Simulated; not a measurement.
# Al3InAs4 (In on 25 % of the Al sites, one arrangement): spectral function in the small cell's zone, part 2 of 3

Wanted: the spectral function A(k,E) of Al3InAs4 (In on 25 % of the Al sites, one arrangement) along the parent's path. Spin–orbit coupling is left out of the bands unless a step names it.

DFT, LDA, plane-wave PAW, scalar-relativistic; PAW set soft_1.

So far: Starting point; Relaxing the atoms.

The structure was built from a prototype and need not be the compound's stable phase.

### 3. Unfolding onto the small cell

The supercell folds the bands of 8 small cells together. Projecting each state on the small cell's wave vectors undoes that and gives the initial-state part of what angle-resolved photoemission maps, without matrix elements.

Contents of input.yaml:

```yaml
crystal:
  lattice:
    - [0.0, 5.76025, 5.76025]
    - [5.76025, 0.0, 5.76025]
    - [5.76025, 5.76025, 0.0]
  atoms:
    - { symbol: Al, position: [0.0, 0.0, 0.0] }
    - { symbol: In, position: [0.0, 0.0, 0.5] }
    - { symbol: Al, position: [0.0, 0.5, 0.0] }
    - { symbol: Al, position: [0.0, 0.5, 0.5] }
    - { symbol: Al, position: [0.5, 0.0, 0.0] }
    - { symbol: Al, position: [0.5, 0.0, 0.5] }
    - { symbol: In, position: [0.5, 0.5, 0.0] }
    - { symbol: Al, position: [0.5, 0.5, 0.5] }
    - { symbol: As, position: [0.1298909024, 0.1298909024, 0.1103272928] }
    - { symbol: As, position: [0.1298909024, 0.1298909024, 0.6298909024] }
    - { symbol: As, position: [0.1103272928, 0.6298909024, 0.1298909024] }
    - { symbol: As, position: [0.1298909024, 0.6103272928, 0.6298909024] }
    - { symbol: As, position: [0.6298909024, 0.1103272928, 0.1298909024] }
    - { symbol: As, position: [0.6103272928, 0.1298909024, 0.6298909024] }
    - { symbol: As, position: [0.6298909024, 0.6298909024, 0.1298909024] }
    - { symbol: As, position: [0.6298909024, 0.6298909024, 0.6103272928] }
kpoints:
  mp_grid: { grid: [4, 4, 4] }
scf:
  occupations: { method: fermi_dirac, width: 0.02 }
  n_extra_bands: 20
hamiltonian:
  xc: lda
  pseudopotentials: { kind: paw, paw: { folder: soft_1 }, xc_functional: pbe }
output:
  forces: true
  stress: true
  dos:
    projected: true
    de: 0.05
    e_range: [-30, 12]
    method: { smearing: { sigma: 0.1, scheme: gaussian } }
  eigenstates:
    kpoints:
      - [0.0, 0.0, 0.0]
      - [-0.1, -0.1, -0.1]
      - [-0.2, -0.2, -0.2]
      - [-0.3, -0.3, -0.3]
      - [-0.4, -0.4, -0.4]
      - [0.5, 0.5, 0.5]
      # [... 26 more points ...]
      - [0.125, 0.125, 0.25]
      - [0.0625, 0.0625, 0.125]
    e_range: [-7.0, 6.0]
    unfold: { supercell_matrix: [[2, 0, 0], [0, 2, 0], [0, 0, 2]] }
```

Run with:

```bash
$ dft run input.yaml --threads 4 --pin off --max-ram 11264MiB --backend cpu --events-out ev --progress --plain --runs-dir out
```

Numbers of over 12 decimals in the logs are rounded to 6 here.

The log of the run:

```text
[...]
Crystal: 16 atoms, lattice volume = 382.256 Å³
Basis set: ecut = 420 eV, 7391 PW (Γ)
Bands: 102, of which v1, the nominal top of the filled ones, is band 82 counted from 1 (81 counted from 0)
Symmetry: 48 space group operations
[...]
k-points: 8 of 64 (time reversal used)
[...]
SCF iter   1: F=—  HF=-52189.084540 eV  |F-HF|=—  |Δ(HF+E_count)|=         —  Δρ=3.45e-2  dr2=5.04e0  ethr=3.10e-3  ⟨swp⟩=6.5  Hψ=3297  notcnv=0  defer=5
[...]
SCF iter   8: F=-52187.403649 eV  HF=-52187.403649 eV  |F-HF|=1.03e-8  |Δ(HF+E_count)|=   2.45e-7  Δρ=2.73e-6  dr2=3.90e-8  ethr=6.10e-11  ⟨swp⟩=12.2  Hψ=4325  notcnv=0
SCF 1 converged in 8 iterations: F = -52187.403649 eV  dr2 = 3.90e-8
[...]
NSCF: frozen V_eff on 34 k-points
SCF converged after 8 iterations
Free energy (F): -52187.403649 eV
[...]
Internal energy: -52187.403649 eV  (E = F + TS)
E sigma→0 (E₀):  -52187.403649 eV
Fermi energy:    6.889012 eV
[...]
--- Forces (eV/Å), atoms counted from 1 ---
  atom   1  Al     0.00000000    -0.00000000     0.00000000
  atom   2  In     0.00000000    -0.00000000    -0.00000000
  atom   3  Al     0.00000000    -0.00000000    -0.00000000
  atom   4  Al     0.00000000    -0.00000000     0.00000000
  atom   5  Al     0.00000000    -0.00000000     0.00000000
  atom   6  Al     0.00000000    -0.00000000     0.00000000
  atom   7  In     0.00000000    -0.00000000     0.00000000
  atom   8  Al     0.00000000    -0.00000000    -0.00000000
  atom   9  As    -0.01739455    -0.01739455     0.01739455
  atom  10  As     0.01739455     0.01739455     0.01739455
  atom  11  As     0.01739455    -0.01739455    -0.01739455
  atom  12  As    -0.01739455     0.01739455    -0.01739455
  atom  13  As    -0.01739455     0.01739455    -0.01739455
  atom  14  As     0.01739455    -0.01739455    -0.01739455
  atom  15  As     0.01739455     0.01739455     0.01739455
  atom  16  As    -0.01739455    -0.01739455     0.01739455
  max |Σ_I F_I| component: 6.35e-16 eV/Å
--- Stress (GPa, compression-positive) ---
       -1.345291       0.000000       0.000000
        0.000000      -1.345291       0.000000
       -0.000000       0.000000      -1.345291
  P = ⅓ Tr σ = -1.3453 GPa (-13.453 kbar)
--- Band table (eV; the first three rows and the last of 8) ---
  k-point 0: bands = [... 78 lower, 5.7186, 6.2632, 6.2632, 6.2632, 7.4927, 7.6950, 7.7687, 7.7687, ... 16 higher]
  k-point 1: bands = [... 78 lower, 5.6531, 5.6531, 6.1313, 6.1313, 7.9620, 8.0832, 8.1633, 8.1633, ... 16 higher]
  k-point 2: bands = [... 78 lower, 5.8319, 5.8319, 5.8319, 5.8319, 8.3687, 8.3687, 8.5355, 8.5355, ... 16 higher]
  k-point 7: bands = [... 78 lower, 5.3119, 5.3119, 5.3630, 5.3630, 9.5398, 9.5398, 9.6334, 9.6334, ... 16 higher]
```

Elapsed: 31 s, on 4 threads of Intel Xeon 6975P-C (Granite Rapids), shared host; peak memory 1.8 GiB; 2 min of CPU time.

Numbers from this step:

* pressure: -1.345 GPa
* gap on the k-mesh: 1.230 eV
* zero of energy: valence-band maximum
* share of occupied states in no projected shell: 0.0045 of the occupied states in the window

A(k,E), total over k along the path and E. Zero: valence-band maximum.

Values in eV⁻¹, 12 rows by 16 columns, each cell a mean:
```
0.68 0.41 0.49 1.76 2.32 0.74 0.25 0.11 0.06 0.26 0.28 0.10 0.24 0.73 1.48 2.27
0.10 0.13 0.16 0.26 0.26 1.07 0.97 0.39 0.16 0.45 0.18 0.29 0.73 0.85 0.49 0.26
0.34 0.54 0.84 0.72 0.29 0.57 0.74 0.88 0.72 0.64 0.71 0.64 0.20 0.21 0.72 0.35
0.69 0.51 0.24 0.48 0.97 0.18 0.14 0.68 1.06 0.68 0.23 0.08 0.05 0.07 0.19 0.90
0.15 0.15 0.21 0.47 0.81 0.21 0.07 0.09 0.15 0.09 0.05 0.04 0.06 0.14 0.33 0.80
0.90 1.24 1.51 1.60 1.92 1.45 0.28 0.12 0.14 0.11 0.08 0.12 0.47 0.82 1.28 1.82
1.04 0.66 0.30 0.54 0.19 0.83 1.36 0.49 0.19 0.18 0.33 0.71 0.55 0.56 0.72 0.29
0.10 0.12 0.30 0.39 0.13 0.48 0.56 1.40 1.60 1.15 0.73 0.31 0.40 0.63 0.56 0.14
0.04 0.07 0.49 0.08 0.04 0.14 0.49 0.19 0.26 0.68 0.70 0.64 0.65 0.50 0.20 0.04
0.05 0.31 0.30 0.03 0.02 0.04 0.41 0.26 0.08 0.12 0.37 0.43 0.40 0.45 0.04 0.02
0.25 0.55 0.07 0.02 0.02 0.03 0.07 0.64 0.24 0.27 0.43 0.68 0.63 0.10 0.03 0.02
0.71 0.17 0.03 0.03 0.03 0.03 0.03 0.15 0.74 0.73 0.59 0.34 0.09 0.03 0.03 0.03
```
Columns: k along the path (Å⁻¹) from 0 to 3.58 (not evenly spaced); rows upwards: E (eV) from -6.07 to 4.51.

Peaks of A(k,E) at the labelled points: for each region the eleven nearest the zero at most, each over 6 % of that point's highest, and the highest may be left out; weight and spread sum the levels within three half widths or 0.3 eV, so near peaks share levels. Peaks of the spectral function:

| point | weight on | E (eV) | A (1/eV) | weight near the peak | rms spread of levels (eV) |
| --- | --- | --- | --- | --- | --- |
| L | total | -5.53 | 1.326 | 1 | 0.131 |
| L | total | -0.99 | 2.128 | 2 | 0.223 |
| L | total | -0.57 | 1.551 | 2 | 0.223 |
| L | total | 1.81 | 1.315 | 1 | 0.161 |
| L | total | 4.43 | 1.567 | 1.5 | 0.159 |
| Γ | total | 0.01 | 4.266 | 2.646 | 0 |
| Γ | total | 1.23 | 1.754 | 1.19 | 0.124 |
| Γ | total | 4.21 | 4.625 | 2.898 | 0 |
| X | total | -5.47 | 1.376 | 0.992 | 0.086 |
| X | total | -2.17 | 2.926 | 1.969 | 0.055 |
| X | total | 0.01 | 0.257 | 0.118 | 0 |
| X | total | 1.53 | 1.922 | 1.27 | 0.069 |
| X | total | 2.45 | 1.149 | 0.657 | 0 |
| U | total | -5.31 | 1.533 | 0.998 | 0.086 |
| U | total | -3.37 | 1.571 | 0.958 | 0 |
| U | total | -1.79 | 1.535 | 0.975 | 0.074 |
| U | total | 2.11 | 1.477 | 0.921 | 0.052 |
| U | total | 3.27 | 0.189 | 0.108 | 0.286 |
| K | total | -5.31 | 1.533 | 0.998 | 0.086 |
| K | total | -3.37 | 1.571 | 0.958 | 0 |
| K | total | -1.79 | 1.535 | 0.975 | 0.074 |
| K | total | 2.11 | 1.477 | 0.921 | 0.052 |
| K | total | 3.27 | 0.189 | 0.108 | 0.286 |

Edge weights, by row:

| state (among the solved points) | E (eV) | k1 | k2 | k3 | weight |
| --- | --- | --- | --- | --- | --- |
| valence top | 0 | 0 | 0 | 0 | 0.882 |
| valence top | 0 | 0.5 | 0.5 | 0 | 0.039 |
| valence top | 0 | 0.5 | 0 | 0.5 | 0.039 |
| valence top | 0 | 0 | 0.5 | 0.5 | 0.039 |
| conduction bottom | 1.23 | 0 | 0 | 0 | 0.943 |
| conduction bottom | 1.23 | 0.5 | 0.5 | 0 | 0.019 |
| conduction bottom | 1.23 | 0 | 0.5 | 0.5 | 0.019 |
| conduction bottom | 1.23 | 0.5 | 0 | 0.5 | 0.019 |

The DOS has structure finer than the step of the table below, so its rows give means over 1 eV, whole bins alone (the curve runs from -15.8 to 4.35 eV). Peaks (eV: height): total -13.9: 65.2, -5.2: 22.9, -2.6: 16.5, -1.6: 18.1; As 4p -5.2: 11.7, -2.6: 10.1, -1.6: 12.3, -0.8: 9.97; As 4s -11.3: 2.99, -9.9: 11.3, 2.7: 2.08; Al 3p -2.6: 3.94, -1.6: 4.10, 2.7: 5.00, 4.2: 4.01; Al 3s -10.4: 1.12, -5.2: 5.88, 2.7: 2.82, 3.5: 2.65.

The DOS by E, zero at the valence-band maximum; means over each step; 7 of 8 lines; values in states/eV/cell:

| E (eV) | total | As 4p | As 4s | Al 3p | Al 3s | In 5p | In 5s |
| --- | --- | --- | --- | --- | --- | --- | --- |
| -15 | 0 | 0 | 0 | 0 | 0 | 0 | 0 |
| -14 | 20.0 | 0.109 | 0.251 | 0.0392 | 0.0123 | 0.0123 | 5.6e-5 |
| -13 | 2.1e-4 | 0 | 0 | 0 | 0 | 0 | 0 |
| -12 | 0.633 | 0.0102 | 0.367 | 0.0452 | 0.142 | 0.0161 | 0.0474 |
| -11 | 5.72 | 0.141 | 3.42 | 0.899 | 0.643 | 0.256 | 0.258 |
| -10 | 9.65 | 0.109 | 6.56 | 1.70 | 0.415 | 0.531 | 0.102 |
| -9 | 0 | 0 | 0 | 0 | 0 | 0 | 0 |
| -8 | 0 | 0 | 0 | 0 | 0 | 0 | 0 |
| -7 | 0 | 0 | 0 | 0 | 0 | 0 | 0 |
| -6 | 0.674 | 0.335 | 0.0112 | 0.0691 | 0.0765 | 0.00922 | 0.168 |
| -5 | 10.6 | 5.49 | 0.390 | 0.660 | 2.68 | 0.190 | 1.15 |
| -4 | 2.85 | 1.53 | 0.313 | 0.211 | 0.566 | 0.0589 | 0.150 |
| -3 | 9.36 | 5.64 | 0.261 | 2.17 | 0.444 | 0.649 | 0.124 |
| -2 | 12.6 | 8.27 | 0.151 | 2.97 | 0.256 | 0.684 | 0.127 |
| -1 | 9.66 | 7.11 | 0.0791 | 1.39 | 0.125 | 0.809 | 0.0398 |
| 0 | 2.26 | 1.87 | 0.00564 | 0.167 | 0.00150 | 0.178 | 0 |
| 1 | 0.113 | 0.00801 | 0.0270 | 0.0323 | 0.0124 | 0.00704 | 0.0183 |
| 2 | 4.44 | 0.610 | 0.623 | 1.48 | 0.582 | 0.370 | 0.334 |
| 3 | 12.2 | 2.68 | 1.29 | 3.29 | 1.96 | 0.795 | 0.753 |

Simulated valence spectra by photon energy, shown to 13 eV, since a deeper line would dwarf them at some energies; the 100 % can be that line's tail at the edge; this run's widths, added to any smearing of the DOS itself: Gaussian 0.2 eV, Lorentzian 0.2 eV plus 0.05 an eV of depth. Intensity against binding energy, zero at the valence-band maximum; values in % of the maximum within 13 eV:

| binding energy (eV) | 21.2 eV | 60 eV | 400 eV | 1486.7 eV | 5414.7 eV |
| --- | --- | --- | --- | --- | --- |
| -1.0 | 2.21 | 0.715 | 1.73 | 2.11 | 1.41 |
| -0.5 | 4.20 | 0.907 | 2.76 | 3.45 | 2.34 |
| 0.0 | 21.8 | 2.18 | 11.3 | 14.7 | 10.0 |
| 0.5 | 57.1 | 4.98 | 28.6 | 37.6 | 25.6 |
| 1.0 | 82.1 | 7.35 | 41.8 | 54.3 | 37.5 |
| 1.5 | 89.6 | 8.79 | 47.7 | 60.8 | 43.0 |
| 2.0 | 89.0 | 9.10 | 47.5 | 59.7 | 41.6 |
| 2.5 | 73.7 | 8.38 | 41.5 | 52.3 | 37.9 |
| 3.0 | 54.5 | 6.92 | 32.2 | 40.7 | 30.1 |
| 3.5 | 30.2 | 4.52 | 19.5 | 24.8 | 19.1 |
| 4.0 | 23.6 | 4.33 | 18.0 | 23.3 | 19.5 |
| 4.5 | 29.7 | 5.43 | 23.1 | 29.6 | 24.8 |
| 5.0 | 53.7 | 8.78 | 40.7 | 52.2 | 43.9 |
| 5.5 | 38.6 | 6.71 | 29.9 | 38.7 | 33.7 |
| 6.0 | 9.26 | 3.10 | 8.84 | 11.2 | 9.32 |
| 6.5 | 3.75 | 2.68 | 5.25 | 6.37 | 4.99 |
| 7.0 | 2.18 | 2.84 | 4.63 | 5.51 | 4.23 |
| 7.5 | 1.51 | 3.22 | 4.86 | 5.76 | 4.50 |
| 8.0 | 1.18 | 3.83 | 5.66 | 6.79 | 5.58 |
| 8.5 | 1.03 | 4.77 | 7.30 | 8.98 | 7.99 |
| 9.0 | 1.10 | 6.45 | 10.9 | 14.0 | 13.9 |
| 9.5 | 1.76 | 10.7 | 22.1 | 30.3 | 34.3 |
| 10.0 | 3.93 | 20.8 | 51.2 | 73.3 | 89.0 |
| 10.5 | 4.48 | 22.8 | 53.9 | 76.1 | 90.6 |
| 11.0 | 2.93 | 20.8 | 40.8 | 54.7 | 59.7 |
| 11.5 | - | 22.5 | 33.7 | 41.4 | 37.4 |
| 12.0 | - | 30.0 | 34.9 | 38.2 | 24.0 |
| 12.5 | - | 50.2 | 51.9 | 53.1 | 24.0 |

Maxima picked by a test of local sharpness, so broad peaks and shoulders can be missing; peaks within 0.45 eV of a curve's cut are left out. Valence peaks, by row:

| photon energy (eV) | binding energy (eV) | height (% of the maximum within 13 eV) | main shell | its share (%) |
| --- | --- | --- | --- | --- |
| 21.2 | 10.32 | 4.698 | As 4p | 35.28 |
| 21.2 | 5.174 | 59.55 | As 4p | 92.84 |
| 21.2 | 2.574 | 76 | As 4p | 94.36 |
| 21.2 | 1.724 | 100 | As 4p | 95.63 |
| 21.2 | 1.124 | 82.97 | As 4p | 95.5 |
| 60 | 13.97 | 509.7 | In 4d | 99.91 |
| 60 | 10.32 | 23.48 | In 4d | 62.92 |
| 60 | 5.174 | 9.527 | Al 3s | 37.23 |
| 60 | 2.624 | 8.764 | As 4p | 33.91 |
| 60 | 1.724 | 9.881 | As 4p | 40.18 |
| 400 | 13.97 | 502.9 | In 4d | 99.5 |
| 400 | 10.27 | 57.69 | As 4s | 64.14 |
| 400 | 5.174 | 44.97 | As 4p | 54.96 |
| 400 | 2.624 | 43.14 | As 4p | 74.18 |
| 400 | 1.724 | 53.18 | As 4p | 80.39 |
| 1487 | 13.97 | 498.2 | In 4d | 99.22 |
| 1487 | 10.22 | 82.4 | As 4s | 75.73 |
| 1487 | 5.174 | 57.89 | As 4p | 57.68 |
| 1487 | 2.624 | 54.44 | As 4p | 79.41 |
| 1487 | 1.724 | 67.4 | As 4p | 85.69 |
| 1487 | 1.174 | 55.05 | As 4p | 86.95 |
| 5415 | 13.97 | 181.9 | In 4d | 97.26 |
| 5415 | 10.22 | 100 | As 4s | 89.68 |
| 5415 | 5.224 | 49.29 | As 4p | 44.82 |
| 5415 | 2.624 | 39.72 | As 4p | 72.35 |
| 5415 | 1.674 | 47.38 | As 4p | 80.92 |

Shapes are the site's partial DOS without matrix elements, which overweights lines from ligand s bands. Intensity against emission energy less the core level's binding energy, zero at the valence-band maximum; read off at these points; values in % of the unpolarised maximum:

| emission energy less the core level's binding energy (eV) | Al K-beta | Al L2,3 | As K-beta valence | As L3-N1 |
| --- | --- | --- | --- | --- |
| -15.50 | 0.891 | 0.265 | 1.74 | 3.49 |
| -15.00 | 1.17 | 0.352 | 1.98 | 4.66 |
| -14.50 | 1.67 | 0.552 | 2.25 | 6.45 |
| -14.00 | 2.25 | 0.834 | 2.50 | 8.36 |
| -13.50 | 2.49 | 0.883 | 2.70 | 9.85 |
| -13.00 | 3.06 | 1.20 | 2.90 | 12.5 |
| -12.50 | 4.63 | 2.33 | 3.18 | 18.5 |
| -12.00 | 8.42 | 6.49 | 3.60 | 30.3 |
| -11.50 | 16.7 | 14.5 | 4.13 | 49.9 |
| -11.00 | 30.2 | 20.0 | 4.72 | 75.6 |
| -10.50 | 44.3 | 21.5 | 5.26 | 97.4 |
| -10.35 | 46.6 | 20.4 | 5.41 | 99.9 |
| -10.25 | 46.9 | 19.0 | 5.50 | 99.6 |
| -10.00 | 42.5 | 13.5 | 5.75 | 92.0 |
| -9.50 | 22.2 | 4.38 | 6.32 | 59.3 |
| -9.00 | 9.84 | 1.92 | 7.17 | 32.4 |
| -8.50 | 5.57 | 1.31 | 8.44 | 18.8 |
| -8.00 | 3.96 | 1.17 | 10.3 | 12.2 |
| -7.50 | 3.37 | 1.29 | 13.2 | 8.70 |
| -7.00 | 3.43 | 1.75 | 17.5 | 6.78 |
| -6.50 | 4.37 | 3.11 | 24.1 | 5.88 |
| -6.00 | 7.93 | 10.0 | 33.6 | 6.06 |
| -5.50 | 17.0 | 60.9 | 44.5 | 7.61 |
| -5.15 | 21.4 | 99.8 | 50.6 | 9.01 |
| -5.00 | 21.3 | 93.0 | 52.4 | 9.43 |
| -4.50 | 18.1 | 43.4 | 56.2 | 9.73 |
| -4.00 | 20.3 | 24.0 | 60.5 | 8.90 |
| -3.50 | 38.9 | 14.3 | 68.9 | 7.77 |
| -3.00 | 68.1 | 17.2 | 80.7 | 7.29 |
| -2.50 | 88.1 | 15.5 | 92.0 | 6.45 |
| -2.00 | 99.2 | 10.3 | 99.1 | 5.35 |
| -1.75 | 98.0 | 11.6 | 100.0 | 5.02 |
| -1.50 | 86.8 | 9.95 | 98.6 | 4.60 |
| -1.00 | 56.7 | 5.42 | 89.4 | 3.28 |
| -0.50 | 30.0 | 1.58 | 73.0 | 2.17 |
| 0.00 | 12.5 | 0.439 | 53.8 | 1.51 |
| 0.50 | 5.36 | 0.287 | 37.2 | 1.14 |
| 1.00 | 3.18 | 0.229 | 25.7 | 0.922 |

(Continued in part 3 of 3.)

[Logs are printed without paths, hosts, clocks, repeated set-up lines and the standing remarks that a program may print on its own settings, such as how far it seeks lower states.]

[Hosts, paths, dates, database ids (printed as entryN), source tags and the programs' standing remarks are cut or masked in the printed files.]

[Maps of the electrostatic potential energy from the program leave out the sawtooth potential of an applied field or a dipole correction, so their vacuum need not be flat; work functions include it.]
